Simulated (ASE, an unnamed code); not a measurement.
## Σ3 (111)[11-2] symmetric tilt boundary in Na2S (72 atoms): a reference run and its variants

The cell holds 72 atoms: 24 S and 48 Na. Its edges and angles: a = 8.010 Å, b = 9.249 Å, c = 22.675 Å, α = 90.0°, β = 90.0°, γ = 90.0°. It derives from Na2S (antifluorite-type). Antifluorite-type Na2S (a = 6.54 Å); two grains mirrored in (111), tilt axis [11-2]; 1 x 2 boundary periods, 1 lattice periods a grain, two boundaries a cell, upper grain shifted by [0.404, 0] of the boundary cell and opened by 0.01 Å, no atom removed; not relaxed, displaced by a Gaussian of 0.02 Å. Regions: lower grain, 36 atoms (12 S and 24 Na); upper grain, 36 atoms (12 S and 24 Na).

Geometry: as built.

Reference run: Kohn-Sham DFT, PBE, PAW (set soft_2), plane waves (unnamed code), cutoff 420 eV, k-mesh 2×2×1, gaussian smearing of 0.025 eV.

```
r.m.s. force component                           : 0.5886 eV/Å
pressure                                         : 1.113 GPa
gap (highest filled to lowest empty level) : 2.265 eV
SCF cycles                                       : 8
time                                             : 86 s on 4 threads of AMD EPYC 7R43, shared host
```

**Question.** The same geometry is run again with each of these changes. How far do the results move, and how long does each run take?
- rPW86 exchange with PBE correlation+rVV10
- cutoff 200 eV
- Γ point alone
- cutoff 250 eV
- support functions medium
- accuracy high

Differences are against the plane-wave reference (Kohn-Sham DFT, PBE, PAW (set soft_2), plane waves), whose r.m.s. force component is 0.589 eV/Å. Energies are set beside the reference only for runs with its functional, potentials and electron count. The program adds a Pulay correction for the finite basis to its stress, so pressure follows the cutoff otherwise than in a code without one. Times are for 4 threads of AMD EPYC 7R43, shared host. The reference's time includes the DOS, ELF and grids, which some other runs skip.

```
                                      run  Δ force, r.m.s. (meV/Å)  share of r.m.s. force (%)  Δ energy (meV/atom)  Δ pressure (GPa)  Δ gap (eV)  cycles     time  host memory (GiB)
                                reference                        -                          -                    -                 -           -       8     86 s                5.9
rPW86 exchange with PBE correlation+rVV10                     7.98                       1.36                    -            -0.559      -0.193       8     96 s                6.4
                            cutoff 200 eV                     9.60                       1.63                 2026            -0.483     -0.0205       9     32 s                3.4
                            Γ point alone                     6.78                       1.15                 18.8            0.0917     -0.0153       7     17 s                1.9
                            cutoff 250 eV                     2.92                      0.496                  301            -0.182      2.0e-4       8     39 s                4.5
                 support functions medium                     1.56                      0.265               -0.581                 0           0      17  3.5 min                2.5
                            accuracy high                    0.003                     5.0e-4                    0                 0           0      10     88 s                6.0
```

The change to rPW86 exchange with PBE correlation+rVV10 moves the forces by 8.0 meV/Å r.m.s. (1.4 %). Among numerical settings the force difference runs from 0.003 meV/Å (accuracy high) to 9.6 meV/Å (cutoff 200 eV). At 72 atoms the run with support functions medium takes roughly 2.5 times the time of plane waves (whose run also made extra analyses, so the like-for-like ratio is larger), in 17 SCF cycles against 8. Differences between support functions and plane waves include what basis error the plane-wave run still has. 

[Logs are printed without paths, hosts, clocks, repeated set-up lines and the standing remarks that a program may print on its own settings, such as how far it seeks lower states.]

[Hosts, paths, dates, database ids (printed as entryN), source tags and the programs' standing remarks are cut or masked in the printed files.]
